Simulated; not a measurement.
# How strongly the parts of twisted h-SiC/h-AlN monolayer on bilayer, 27.80° (78 atoms) bind, part 3 of 3

Aim: the interaction energy between the two parts of twisted h-SiC/h-AlN monolayer on bilayer, 27.80° (78 atoms) and its distance dependence.

Kohn-Sham DFT, LDA, PAW (set soft_2), plane waves.

So far. Step 6 (The upper part alone): The whole (-33677.649 eV) less the lower (-22124.861 eV) and the upper part (-11551.200 eV) leaves -1.587 eV. Step 7 (Upper part moved by +0.3 Å): Upper part moved by +0.3 Å: the energy stands 0.177 eV above that of the reference.

### Step 8. Upper part moved by -0.3 Å

Another point of the curve.

input.yaml

```yaml
crystal:
  lattice:
    - [11.2313, 0.0, 0.0]
    - [-5.61565, 9.72659, 0.0]
    - [0.0, 0.0, 18.58]
  atoms:
    - { symbol: Si, position: [0.12832, 0.17922, 0.32458] }
    - { symbol: C, position: [0.17976, 0.05123, 0.32372] }
    - { symbol: Si, position: [0.20562, 0.48717, 0.32457] }
    - { symbol: C, position: [0.25673, 0.35874, 0.32436] }
    - { symbol: Si, position: [0.28231, 0.79441, 0.32458] }
    - { symbol: C, position: [0.33361, 0.66645, 0.3229] }
    [... 66 atom lines left out ...]
    - { symbol: Al, position: [0.20402, 0.71751, 0.65755] }
    - { symbol: "N", position: [0.25629, 0.89701, 0.66266] }
    - { symbol: Al, position: [0.97317, 0.41008, 0.65998] }
    - { symbol: "N", position: [0.02468, 0.58963, 0.65973] }
    - { symbol: Al, position: [0.89756, 0.64192, 0.65564] }
    - { symbol: "N", position: [0.94775, 0.82121, 0.65747] }
kpoints:
  mp_grid: { grid: [3, 3, 1] }
hamiltonian:
  xc: lda
scf:
  occupations: { method: fermi_dirac, width: 0.05 }
output:
  forces: true
  eigenvalues: true
```

Command:

```
$ dft run input.yaml --threads 4 --pin off --max-ram 15872MiB --backend cpu --events-out ev --progress --plain --runs-dir out
```

Numbers of over 12 decimals in the logs are rounded to 6 here.

The program printed:

```text
[...]
Crystal: 78 atoms, lattice volume = 2029.721 Å³
Basis set: ecut = 420 eV, 39681 PW (Γ)
Bands: 234, of which v1, the nominal top of the filled ones, is band 156 counted from 1 (155 counted from 0)
Symmetry: 1 space group operations
[...]
k-points: 5 of 9 (time reversal used)
[...]
SCF iter   1: F=—  HF=-33677.523102 eV  |F-HF|=—  |Δ(HF+E_count)|=         —  Δρ=5.14e-3  dr2=6.80e-1  ethr=1.77e-3  ⟨swp⟩=9.8  Hψ=7427  notcnv=0  defer=174
[...]
SCF iter   9: F=-33677.344095 eV  HF=-33677.344095 eV  |F-HF|=2.98e-9  |Δ(HF+E_count)|=   1.87e-8  Δρ=1.02e-6  dr2=3.93e-8  ethr=3.21e-11  ⟨swp⟩=15.0  Hψ=4339  notcnv=0
SCF 1 converged in 9 iterations: F = -33677.344095 eV  dr2 = 3.93e-8
[...]
SCF converged after 9 iterations
Free energy (F): -33677.344095 eV
[...]
Internal energy: -33677.344094 eV  (E = F + TS)
E sigma→0 (E₀):  -33677.344095 eV
Entropy (-TS):   -0.000000 eV (-0.000 meV/atom)
Fermi energy:    1.349636 eV
[...]
Σ components = -33677.344095   (vs F -33677.344095, Δ=0.00e0)
--- Forces (eV/Å), atoms counted from 1 ---
  atom   1  Si     0.00273141    -0.01502600     0.00137812
  atom   2  C      0.00266835     0.02248512    -0.00573081
  atom   3  Si    -0.00340741     0.00710966    -0.00561154
  atom   4  C      0.00866071     0.00011561    -0.00236086
[...]
atom  78  N     -0.09861503     0.07039025     0.11001802
  max |Σ_I F_I| component: 1.22e-3 eV/Å
--- Band table (eV; the first three rows and the last of 5) ---
[...]
```

Wall time 96 s (4 threads of Arm Neoverse V1, shared host); peak memory 7.7 GiB.

Upper part moved by -0.3 Å: the energy stands 0.305 eV above that of the reference.

### Step 9. Upper part moved by +0.8 Å

Another point of the curve.

Input and log are left out; they have the form of those shown for this kind of step.

Run time: 95 s. Hardware: 4 threads of Arm Neoverse V1, shared host; peak memory 7.7 GiB.

Upper part moved by +0.8 Å: the energy stands 0.711 eV above that of the reference.

### Step 10. Upper part moved by +1.6 Å

Another point of the curve.

Input and log are left out; they have the form of those shown for this kind of step.

It took 1.7 min on 4 threads of Arm Neoverse V1, shared host; peak memory 7.7 GiB; 6.6 min of CPU time.

Upper part moved by +1.6 Å: the energy stands 1.29 eV above that of the reference.

### Step 11. Upper part moved by +3 Å

Another point of the curve.

Input and log are left out; they have the form of those shown for this kind of step.

The job ended after 1.9 min (4 threads of Arm Neoverse V1, shared host; peak memory 7.7 GiB; 7.5 min of CPU time).

Upper part moved by +3 Å: the energy stands 1.56 eV above that of the reference.

### Step 12. Whole cell, r2SCAN+rVV10

The three cells are solved again with another functional, at the same geometry, to see how much of the binding hangs on it.

This step: Kohn-Sham DFT, r2SCAN+rVV10, PAW (set soft_2), plane waves.

input.yaml

```yaml
crystal:
  lattice:
    - [11.2313, 0.0, 0.0]
    - [-5.61565, 9.72659, 0.0]
    - [0.0, 0.0, 18.58]
  atoms:
    [... the 78 atom lines of step 4 ...]
kpoints:
  mp_grid: { grid: [3, 3, 1] }
hamiltonian:
  xc: r2scan
  dispersion: rvv10
scf:
  occupations: { method: fixed }
output:
  forces: true
```

The program printed:

```text
[...]
Crystal: 78 atoms, lattice volume = 2029.721 Å³
Basis set: ecut = 500 eV, 51697 PW (Γ), exchange–correlation on 384×384×640 points (64 copies of the dense FFT grid, shifted against one another)
Bands: 234, of which v1, the nominal top of the filled ones, is band 156 counted from 1 (155 counted from 0)
Symmetry: 1 space group operations
[...]
k-points: 5 of 9 (time reversal used)
[... 5 lines on functional and potentials left out ...]
rVV10 density: all electrons in the spheres
[...]
SCF iter   1: F=—  HF=-35173.072307 eV  |F-HF|=—  |Δ(HF+E_count)|=         —  Δρ=4.86e-3  dr2=6.69e-1  dr2_τ=6.52e0  ethr=1.77e-3  ⟨swp⟩=5.0  Hψ=4946  notcnv=0  defer=371
[...]
SCF iter   9: F=-35174.291419 eV  HF=-35174.291419 eV  |F-HF|=2.89e-9  |Δ(HF+E_count)|=   1.38e-7  Δρ=1.09e-6  dr2=4.85e-8  dr2_τ=4.19e-9  ethr=3.21e-11  ⟨swp⟩=5.0  Hψ=3543  notcnv=0
SCF 1 converged in 9 iterations: F = -35174.291419 eV  dr2 = 4.85e-8
[...]
SCF converged after 9 iterations
Free energy (F): -35174.291419 eV
[...]
Internal energy: -35174.291419 eV  (E = F + TS)
E sigma→0 (E₀):  -35174.291419 eV
Fermi energy:    0.443320 eV
[...]
Σ components = -35174.291419   (vs F -35174.291419, Δ=0.00e0)
--- Forces (eV/Å), atoms counted from 1 ---
  atom   1  Si    -0.00072964    -0.00837526    -0.12274661
  atom   2  C      0.00644238     0.00184992    -0.02508641
  atom   3  Si    -0.00102724     0.00972764    -0.12425663
  atom   4  C      0.00459576    -0.00093533    -0.02503862
[...]
atom  78  N      0.01464011    -0.00889685     0.01257083
  max |Σ_I F_I| component: 2.06e-5 eV/Å
```

Wall time 5.1 min (4 threads); peak memory 9.9 GiB; 20 min of CPU time.

The program notes that it cut back its work space to fit the memory limit.

### Step 13. Lower part, r2SCAN+rVV10

A part alone at that level.

input.yaml, the sections that differ from step 12:

```yaml
crystal:
  lattice:
    - [11.2313, 0.0, 0.0]
    - [-5.61565, 9.72659, 0.0]
    - [0.0, 0.0, 18.58]
  atoms:
    [... the 52 atom lines of step 5 ...]
scf:
  occupations: { method: fermi_dirac, width: 0.05 }
# kpoints, hamiltonian, output: as in step 12
```

The program printed:

```text
[...]
Crystal: 52 atoms, lattice volume = 2029.721 Å³
Basis set: ecut = 500 eV, 51697 PW (Γ), exchange–correlation on 384×384×640 points (64 copies of the dense FFT grid, shifted against one another)
Bands: 156, of which v1, the nominal top of the filled ones, is band 104 counted from 1 (103 counted from 0)
Symmetry: 1 space group operations
[...]
k-points: 5 of 9 (time reversal used)
[... 3 lines on functional and potentials left out ...]
rVV10 density: all electrons in the spheres
[...]
SCF iter   1: F=—  HF=-23126.716857 eV  |F-HF|=—  |Δ(HF+E_count)|=         —  Δρ=4.00e-3  dr2=6.14e-1  dr2_τ=4.61e0  ethr=1.77e-3  ⟨swp⟩=10.0  Hψ=5109  notcnv=0  defer=96
[...]
SCF iter   8: F=-23127.386189 eV  HF=-23127.386189 eV  |F-HF|=4.15e-8  |Δ(HF+E_count)|=   3.67e-7  Δρ=1.41e-6  dr2=6.20e-8  dr2_τ=4.20e-9  ethr=4.81e-11  ⟨swp⟩=5.2  Hψ=2708  notcnv=0
SCF 1 converged in 8 iterations: F = -23127.386189 eV  dr2 = 6.20e-8
[...]
SCF converged after 8 iterations
Free energy (F): -23127.386189 eV
[...]
Internal energy: -23127.386189 eV  (E = F + TS)
E sigma→0 (E₀):  -23127.386189 eV
Fermi energy:    -0.165035 eV
[...]
Σ components = -23127.386189   (vs F -23127.386189, Δ=0.00e0)
--- Forces (eV/Å), atoms counted from 1 ---
  atom   1  Si    -0.00488249    -0.00243069    -0.12396368
  atom   2  C      0.00941051    -0.01874728    -0.02955190
  atom   3  Si     0.00393324     0.00740314    -0.12316100
  atom   4  C      0.00169725     0.00373589    -0.03174055
[...]
atom  52  C      0.13199537    -0.05105376     0.14484890
  max |Σ_I F_I| component: 2.87e-4 eV/Å
```

Wall time 3.9 min (4 threads); peak memory 11 GiB.

### Step 14. Upper part, r2SCAN+rVV10

A part alone at that level.

input.yaml, as its differences from that of step 13:

```diff
@@ -6,3 +6,3 @@
   atoms:
-    [... the 52 atom lines of step 5 ...]
+    [... the 26 atom lines of step 6 ...]
 kpoints:
```

The program printed:

```text
[...]
Crystal: 26 atoms, lattice volume = 2029.721 Å³
Basis set: ecut = 500 eV, 51697 PW (Γ), exchange–correlation on 384×384×640 points (64 copies of the dense FFT grid, shifted against one another)
Bands: 78, of which v1, the nominal top of the filled ones, is band 52 counted from 1 (51 counted from 0)
Symmetry: 1 space group operations
[...]
k-points: 5 of 9 (time reversal used)
[... 3 lines on functional and potentials left out ...]
rVV10 density: all electrons in the spheres
[...]
SCF iter   1: F=—  HF=-12044.149549 eV  |F-HF|=—  |Δ(HF+E_count)|=         —  Δρ=2.55e-3  dr2=1.56e-1  dr2_τ=1.90e0  ethr=1.77e-3  ⟨swp⟩=16.2  Hψ=3184  notcnv=0  defer=22
[...]
SCF iter   8: F=-12044.770918 eV  HF=-12044.770918 eV  |F-HF|=4.20e-8  |Δ(HF+E_count)|=   7.37e-8  Δρ=7.70e-7  dr2=1.01e-8  dr2_τ=5.97e-10  ethr=9.62e-11  ⟨swp⟩=5.0  Hψ=1283  notcnv=0
SCF 1 converged in 8 iterations: F = -12044.770918 eV  dr2 = 1.01e-8
[...]
SCF converged after 8 iterations
Free energy (F): -12044.770918 eV
[...]
Internal energy: -12044.770918 eV  (E = F + TS)
E sigma→0 (E₀):  -12044.770918 eV
Fermi energy:    -2.187728 eV
[...]
Σ components = -12044.770918   (vs F -12044.770918, Δ=0.00e0)
--- Forces (eV/Å), atoms counted from 1 ---
  atom   1  Al     0.02214689     0.05416167     0.33674865
  atom   2  N      0.07328640     0.16096532    -0.10306981
  atom   3  Al    -0.00102644     0.00104127    -0.00758511
  atom   4  N     -0.17921576    -0.01156014    -0.09847119
[...]
atom  26  N      0.12982306    -0.10209912    -0.08870569
  max |Σ_I F_I| component: 8.69e-5 eV/Å
```

Wall time 2.7 min (4 threads); peak memory 8.1 GiB; 11 min of CPU time.

At this level the whole less its parts is -2.134 eV.

### Step 15. Interaction energy

Whole cell less its two parts, each frozen at the geometry of the whole and solved in the same cell with the same functional, so that energy zeros cancel. The upper part is 'layer 3' and the lower part 'layer 1 and layer 2', so the cut is under the top layer, which needn't be the twisted interface. The nearest atoms of the two parts stand 3.15 Å apart. The face is 109.2 Å².

```
  functional  interaction energy (eV)  of it, the added dispersion term (eV)  per area (meV/Å²)  per area (J/m²)  per atom of the upper part (meV)
         LDA                   -1.587                                      -              -14.5            -0.23                             -61.0
r2SCAN+rVV10                   -2.134                                      -              -19.5            -0.31                             -82.1
```

### Step 16. Energy against separation

The upper part is moved rigidly along the normal from its place in the reference.

```
shift (Å)  energy change (eV)  per area (meV/Å²)  share of the binding lost (%)  gap (eV)
     -0.3               0.305               2.79                              -                1.67
     +0.0               0.000               0.00                              -                1.79
     +0.3               0.177               1.62                             11                1.87
     +0.8               0.711               6.51                             45                1.88
     +1.6               1.295              11.85                             82                1.88
     +3.0               1.556              14.24                             98                1.88
```

### Step 17. Levels of whole and parts

```
      cell  gap (eV)  vacuum level at the upper face, over the highest filled level, or over E_F where no gap is given (eV)  moment (μB)
     whole                1.79                                                                                                      -      no spin
lower part                1.87                                                                                                      -      no spin
upper part                2.93                                                                                                   5.67      no spin
```

A dash marks a cell without a clear gap, or without a flat potential in the vacuum.

### Step 18. Outcome

The parts bind with 14.5 meV/Å² (1.59 eV for the cell) at the level LDA, the size of van der Waals binding between sheets. LDA holds no long-range dispersion, so what binding it gives comes from the overlap of the layers' densities and dies out faster with distance than real dispersion. At this one geometry the functionals range from -19.5 (r2SCAN+rVV10) to -14.5 meV/Å² (LDA). The curvature over ±0.3 Å is 0.78×10²⁰ N/m³, and the energy rises faster on the near side. At +3.0 Å, 98 % of the binding is lost. On the run's k-points the gap of the whole, 1.79 eV, lies 0.083 eV under the smaller of the parts'.

**Limits.** The functionals run at their own default cutoffs. The parts are frozen, so the energy of their deformation isn't counted. No correction is made for dipoles across the vacuum, and the parts also feel their periodic images through it. The slab bears a dipole and has periodic images along its normal, so a spurious field crosses the vacuum. The reference functional has no dispersion term, which matters for the binding between molecules or layers, where LDA binds through overlap of densities alone.

The DFT runs together took 33 min of wall time.

[Logs are printed without paths, hosts, clocks, repeated set-up lines and the standing remarks that a program may print on its own settings, such as how far it seeks lower states.]

[Hosts, paths, dates, database ids (printed as entryN), source tags and the programs' standing remarks are cut or masked in the printed files.]
